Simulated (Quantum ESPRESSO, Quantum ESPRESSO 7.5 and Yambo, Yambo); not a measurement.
# Converging GW for GeH (chair-type functionalised monolayer) in Yambo

What does each rung of G0W0 on GeH (chair-type functionalised monolayer) cost, and what does it buy?

Main program and level: Quantum ESPRESSO 7.5 and Yambo 5.3.0; PBE and many-body steps on it, plane waves.

## 1. Set-up

The cell holds 4 atoms: 2 Ge and 2 H. Its edges and angles: a = 4.071 Å, b = 4.071 Å, c = 17.000 Å, α = 90.0°, β = 90.0°, γ = 120.0°. Vacuum lies along c.

As a file:

```cif
data_structure
_symmetry_space_group_name_H-M 'P 1'
_symmetry_Int_Tables_number 1
_cell_length_a 4.0713
_cell_length_b 4.0713
_cell_length_c 17.0000
_cell_angle_alpha 90.000
_cell_angle_beta 90.000
_cell_angle_gamma 120.000
_cell_volume 244.03
loop_
_atom_site_label
_atom_site_type_symbol
_atom_site_fract_x
_atom_site_fract_y
_atom_site_fract_z
_atom_site_occupancy
Ge1 Ge 0.33333 0.66667 0.52162 1
Ge2 Ge 0.66667 0.33333 0.47838 1
H3 H 0.33333 0.66667 0.61288 1
H4 H 0.66667 0.33333 0.38712 1
```

The structure was relaxed with PBE. The runs that relaxed it are not among those shown.

## 2. Empty states on the mesh, 6×6×1 mesh, 347 bands

This step: Quantum ESPRESSO 7.5; DFT, PBE, plane waves, norm-conserving pseudopotentials.

The sums over transitions need many empty states on a uniform mesh; this step solves for them.

File pw.in:

```
&control
  calculation = 'nscf'
  prefix = 'x'
  outdir = 'o'
  pseudo_dir = 'pseudo'
/
&system
  ibrav = 0
  nat = 4
  ntyp = 2
  ecutwfc = 116.0
  nbnd = 347
  force_symmorphic = .true.
/
&electrons
  conv_thr = 1e-9
  electron_maxstep = 80
  diago_full_acc = .true.
  diago_thr_init = 5e-6
/
ATOMIC_SPECIES
  Ge 72.63 Ge.upf
  H 1.008 H.upf
CELL_PARAMETERS angstrom
  4.0713161143 -0.0000000001 0.0000000000
  -2.0356580571 3.5258631818 0.0000000000
  0.0000000000 0.0000000000 17.0000000000
ATOMIC_POSITIONS crystal
  Ge 0.3333333333 0.6666666667 0.5216208594
  Ge 0.6666666667 0.3333333333 0.4783791406
  H 0.3333333333 0.6666666667 0.6128782316
  H 0.6666666667 0.3333333333 0.3871217684
K_POINTS automatic
  6 6 1 0 0 0
```

Command:

```bash
> OMP_NUM_THREADS=1 mpirun -n 4 pw.x -nk 4 -in pw.in > pw.out
```

Log:

```text
Program PWSCF v.7.5 starts

     This program is part of the open-source Quantum ESPRESSO suite
     for quantum simulation of materials; please cite
         "P. Giannozzi et al., J. Phys.:Condens. Matter 21 395502 (2009);
         "P. Giannozzi et al., J. Phys.:Condens. Matter 29 465901 (2017);
         "P. Giannozzi et al., J. Chem. Phys. 152 154105 (2020);
     in publications or presentations arising from this work. More details at

     Atomic positions and unit cell read from directory:
     o/x.save/

     Message from routine setup:
[...]
20.2596  20.3841  20.7849  21.0222  21.2818  21.4022  21.4307  21.9081
     [... 32 further rows ...]
    67.9655  68.1047  68.1462  68.3295  68.3695  68.5376  68.6094  68.6257
    68.6929  68.9753  69.4063

          k =-0.0000-0.5774 0.0000 ( 34740 PWs)   bands (ev):

     [... further k-points ...]

     highest occupied, lowest unoccupied level (ev):    -2.0913   -1.0835

     XML data file, pseudopotentials, collected wavefunctions

=------------------------------------------------------------------------------=
   JOB DONE.
=------------------------------------------------------------------------------=
```

Elapsed: 6.1 min, on 4 MPI ranks of Arm Neoverse V1, shared host; peak memory 4.3 GiB; 24 min of CPU time.

This step gave:

```yaml
gap: 1.008 eV
k_of_the_valence_top: 0, 0, 0
k_of_the_conduction_bottom: 0, 0, 0
least_direct_gap: 1.008 eV
k_points_computed: 7
lowest_point_of_the_top_converged_band_above_the_valence_top: 70.8833 eV
```

On this mesh the gap is 1.008 eV.

The density comes from a self-consistent run that is not shown.

## 3. Conversion and set-up

This step: Yambo 5.3.0; conversion and set-up on PBE, plane waves, norm-conserving pseudopotentials.

The states are converted to the many-body program's format and the q mesh is built.

Command:

```bash
> (cd o/x.save; p2y > p2y.log; mv SAVE ../..); yambo > setup.log
```

Log:

```text
 Yambo, version 5.3.0

 [02] CORE Variables Setup
 =========================

  [02.01] Unit cells
  ==================

  Cell kind             :  HCP
  Atoms in the cell     :  Ge  H
  number of Ge atoms    :  2
  number of H  atoms    :  2

  List of atomic masses
  Mass of Ge    :  72.63000
  Mass of H     :  1.008000

  List of atomic coordinates    : [cc]
  Ge1       : -0.32169E-09   4.4419       16.757      order 1
  Ge2       :   3.84684   2.22097  15.36809  order 2
  H1       : -0.32169E-09   4.4419       19.689      order 3
[...]
BZ  Q-points                                      :   36

 K/Q-points units:
 rlu = crystal or reduced units; cc = cartesian coordinates; iku = interal k-units

 Q [1]          [rlu]:  0.000000  0.000000  0.000000
 Q [2]          [rlu]: -0.18861E-17  0.16667       0.0000
 Q [3]          [rlu]: -0.37721E-17  0.33333       0.0000
 Q [4]          [rlu]:  0.56582E-17 -0.50000       0.0000
 Q [5]          [rlu]:  0.166667  0.166667  0.000000
 Q [6]          [rlu]:  0.166667  0.333333  0.000000
 Q [7]          [rlu]:  0.333333  0.333333  0.000000

  [03.01] X indexes
  =================

   [03.01.01] Sigma indexes
   ========================

 [06] Game Over & Game summary
```

## 4. 90 bands, 81.6 eV

Now the one-shot GW correction: screening in the RPA, then the self-energy of the levels asked for.

This step: G0W0 on PBE, plane waves, norm-conserving pseudopotentials.

File gw1.in:

```
HF_and_locXC
gw0
dyson
ppa
em1d
rim_cut
rim_w
RandQpts= 3000000
RandGvec= 100 RL
CUTGeo= "slab z"
RandGvecW= 9 RL
EXXRLvcs= 116 Ry
VXCRLvcs= 464 Ry
Chimod= "HARTREE"
% BndsRnXp
 1 | 90 |
%
NGsBlkXp= 6 Ry
% LongDrXp
 1 | 1 | 0 |
%
% GbndRnge
 1 | 90 |
%
DysSolver= "n"
ExtendOut
PPAPntXp= 27.21138 eV
% QPkrange
 1 | 1 | 22 | 25 |
%
```

Command:

```bash
> OMP_NUM_THREADS=1 mpirun -n 4 yambo -F gw1.in -J gw1 -C gw1 > gw1.log
```

Log:

```text
 Yambo, version 5.3.0

 [02] CORE Variables Setup
 =========================

  [... cell, symmetries and grids as in the set-up ...]

  [02.05] Energies & Occupations
  ==============================

  [X] === General ===
  [X] Electronic Temperature                        :  0.000000  0.000000 [eV K]
  [X] Bosonic    Temperature                        :  0.000000  0.000000 [eV K]
  [X] Finite Temperature mode                       : no
  [X] El. density                                   :  0.18850E+24 [cm-3]
  [X] Fermi Level                                   : -2.091276 [eV]

  [X] === Gaps and Widths ===
  [X] Conduction Band Min                           :  1.007750 [eV]
  [X] Valence Band Max                              :  0.000000 [eV]
  [X] Filled Bands                                  :  23
  [X] Empty Bands                                   :    24   347
  [X] Direct Gap                                    :  1.007750 [eV]
  [X] Direct Gap localized at k                     :  1
  [X] Indirect Gap                                  :  1.007750 [eV]
  [X] Indirect Gap between kpts                     :  1  1
  [X] Last valence band width                       :  3.002820 [eV]
  [X] 1st conduction band width                     :  3.376807 [eV]

 [03] Transferred momenta grid and indexing
 ==========================================

 IBZ Q-points                                      :   7
 BZ  Q-points                                      :   36

 K/Q-points units:
 rlu = crystal or reduced units; cc = cartesian coordinates; iku = interal k-units

 Q [1]          [rlu]:  0.000000  0.000000  0.000000
 Q [2]          [rlu]: -0.18861E-17  0.16667       0.0000
 Q [3]          [rlu]: -0.37721E-17  0.33333       0.0000
 Q [4]          [rlu]:  0.56582E-17 -0.50000       0.0000
 Q [5]          [rlu]:  0.166667  0.166667  0.000000
 Q [6]          [rlu]:  0.166667  0.333333  0.000000
 Q [7]          [rlu]:  0.333333  0.333333  0.000000

 [04] Coloumb potential Random Integration (RIM)
 ===============================================

 Performing RIM of v_slab

  [04.01] RIM initialization
  ==========================

  * Diagonal components only detected *

  8 x (sBL volume)        :  0.033472 [a.u.]
  sBZ random points       :  3000000
  Points outside the sBZ  :  24000829
  RL volume               :  0.150624 [a.u.]
  Integrated volume       :  0.150619 [a.u.]

  [04.02] RIM integrals
  =====================

  Gamma point sphere radius             :  0.036904 [a.u.]
  Points outside the sphere             :  2398884
  [Int_sBZ(q=0) 1/q^2]*(Vol_sBZ)^(-1/3) =:  7.533495
                                 should be <:  7.795600

  Summary of Coulomb integrals for non-metallic bands |Q|[au] RIM/Bare

  Q [1] 0.100000E-4 0.966378 * Q [2] 0.157168 1.019306
  Q [5] 0.272223 1.030430 * Q [3] 0.314336 1.027095
  Q [6] 0.415828 1.018589 * Q [4] 0.471504 1.015058
  Q [7] 0.544446 1.011461
  Non-periodic chartesian directions : none
  Optical renormalization            :  32.12534 [au]
  Polarizability dimension           : length

 [05] Coloumb potential CutOffslab
 =================================

 Cut directionsZ
 Slab Cutoff:Z
 Symmetry test passed : yes

 [06] Dipoles
 ============

  [06.01] Setup: observables and procedures
  =========================================

 [07] Dynamic Dielectric Matrix (PPA)
 ====================================

 [WR./gw1//ndb.pp]---------------------------------------------------------------
  Brillouin Zone Q/K grids (IBZ/BZ)                :    7   36    7   36
  RL vectors                                       :   39853 [WF]
  Coulomb cutoff potential                         : slab z
  Electronic Temperature                           :  0.000000 [K]
  Bosonic    Temperature                           :  0.000000 [K]
  PPA    diel. fun.  energies                      : Perdew, Burke & Ernzerhof(X)+Perdew, Burke & Ernzerhof(C)
  wavefunctions                                    : Perdew, Burke & Ernzerhof(X)+Perdew, Burke & Ernzerhof(C)
  Global Gauge                                     : length
  X matrix size                                    :   379
  X band range                                     :    1   90
  X e/h energy range                               : -1.000000 -1.000000 [eV]
  X Time ordering                                  : R
  X Hxc Kernel                                     : HARTREE
  X Drude frequency                                :  0.000000  0.000000
  X poles                                          :  100.0000 [o/o]
  RL vectors in the sum                            :   39853
  [r,Vnl] included                                 : yes
  Field direction                                  :  0.707107E-5  0.707107E-5   0.00000
  BZ energy Double Grid                            : no
  BZ energy DbGd points                            : 0
  BZ Q point size factor                           : -1.000000
  X Optical Averaged directions                    : none

 [08] Local Exchange-Correlation + Non-Local Fock
 ================================================

 [VXC] Plane waves :  278087
 [EXS] Plane waves :   34749

 QP @ state[ 1 ] K range:  1  1
 QP @ state[ 1 ] b range:  22  25

 [xc] Functional : Perdew, Burke & Ernzerhof(X)+Perdew, Burke & Ernzerhof(C)
 [xc] LIBXC used to calculate xc functional
  PP Number of Atomic Species                      :  2
  NLCC RL compoments                               :  278087
  PP Number of Atomic Species                      :  2
  NLCC RL compoments                               :  278087

 [xc] E_xc :  -46.89961 [Ha]
      E_xc :  -93.79922 [Ry]

  Local XC kind (lXC) : Perdew, Burke & Ernzerhof(X)+Perdew, Burke & Ernzerhof(C)
  Non-Local XC kind (nlXC) : Hartree-Fock

  Corrections @ K [1] :  [eV]
 <22|nlXC|22> = -14.34571  0.11597E-16 <22|lXC|22> = -13.05089 -0.18882E-15
 <23|nlXC|23> = -14.34575 -0.25613E-17 <23|lXC|23> = -13.05090  0.28323E-15
 <24|nlXC|24> = -9.603991  0.12425E-17 <24|lXC|24> = -12.89271  0.18283E-31
 <25|nlXC|25> = -2.993863 -0.94221E-18 <25|lXC|25> = -6.002837  0.75318E-28

 [09] Dyson equation: Newton solver
 ==================================

  [09.01] RIM-W interpolation
  ===========================

  [WARNING] RIM-W works only for 2D semiconductors with slab cutoff
  Found compatible q grid: 2D
  q_min[ 1 ]:  0.16667      0.23454E-11   0.0000     [rlu]
   0.166667  0.083333  0.000000 [iku]
  q_min[ 2 ]:  0.18861E-17  0.16667       0.0000     [rlu]
   0.47270E-11  0.16667       0.0000     [iku]
  G-vectors :   9
  G-vectors loaded:   63
  Number of interpolated frequencies:  2

  Evaluating coefficients q = 0
  Evaluating coefficients q = 0

  [09.02] RIM-W integrals
  =======================

  8 x (sBL volume)        :  0.033472 [a.u.]
  sBZ random points       :  3000000
  Points outside the sBZ  :  24000829
  RL volume               :  0.150624 [a.u.]
  Integrated volume       :  0.150619 [a.u.]

  [09.03] RIM integrals
  =====================

  Comparison between head Wc = W - v averages: < Wc > [au] RIM-W/RIM

   < -Wc [Q = 1] > 0.347898E-1 0.769368E-4 * < -Wc [Q = 2] > 0.003592 0.003418
   < -Wc [Q = 3] > 0.598835E-3 0.582590E-3 * < -Wc [Q = 4] > 0.194881E-3 0.191950E-3
   < -Wc [Q = 5] > 0.897678E-3 0.870765E-3 * < -Wc [Q = 6] > 0.283192E-3 0.279265E-3
   < -Wc [Q = 7] > 0.133541E-3 0.132573E-3

  Comparison between head Wc = W - v averages: < Wc > [au] RIM-W/RIM

   < -Wc [G = 1,G`=0] > 0.347898E-1 0.769368E-4 * < -Wc [G = 2,G`=0] >-0.001724 0.000000
   < -Wc [G = 3,G`=0] >-0.001724 0.000000 * < -Wc [G = 4,G`=0] > 0.118029E-3  0.00000
   < -Wc [G = 5,G`=0] > 0.118016E-3  0.00000 * < -Wc [G = 6,G`=0] >-0.301988E-4  0.00000
   < -Wc [G = 7,G`=0] >-0.301853E-4  0.00000 * < -Wc [G = 8,G`=0] > 0.278648E-6  0.00000
   < -Wc [G = 9,G`=0] > 0.277440E-6  0.00000

 [10] G0W0 (W PPA)
 =================

 [  GW  ] Bands range     :    1   90
 [GW/PPA] G damping       :  0.100000 [eV]

 QP @ state[ 1 ] K range:  1  1
 QP @ state[ 1 ] b range:  22  25

  Sc/G bands                                       :    1   90
  Sc/G damping                                     :  0.100000 ev
  Sc bands terminator                              : no
  Sx RL components                                 :   34749

  QP @ state[ 1 ] K range                          :  1  1
  QP @ state[ 1 ] b range                          :  22  25
  GF energies kind                                 : Perdew, Burke & Ernzerhof(X)+Perdew, Burke & Ernzerhof(C)
  GF WF`s kind                                     : Perdew, Burke & Ernzerhof(X)+Perdew, Burke & Ernzerhof(C)
  Xs energies kind                                 : Perdew, Burke & Ernzerhof(X)+Perdew, Burke & Ernzerhof(C)
  Xs WF`s kind                                     : Perdew, Burke & Ernzerhof(X)+Perdew, Burke & Ernzerhof(C)

 [14] Game Over & Game summary
```

Numbers from this step:

- G0W0 gap on the points computed: 2.124 eV
- starting gap on the mesh: 1.008 eV
- k of the valence top: 0, 0, 0
- k of the conduction bottom: 0, 0, 0
- least direct G0W0 gap on the computed points: 2.124 eV
- Z at the valence top: 0.7167
- Z at the conduction bottom: 0.7167

The gap on the mesh goes from 1.01 eV to 2.12 eV, a correction of +1.12 eV.

(Continued in part 2 of 2.)

[Paths, hosts, dates, memory and timing lines, banners, echoed tables and standing remarks are left out of the program output.]

[Logs are printed without paths, hosts, clocks, repeated set-up lines and the standing remarks that a program may print on its own settings, such as how far it seeks lower states.]

[Runs of the session that timed out or met a known fault of the program may be left out.]

[Hosts, paths, dates, database ids (printed as entryN), source tags and the programs' standing remarks are cut or masked in the printed files.]
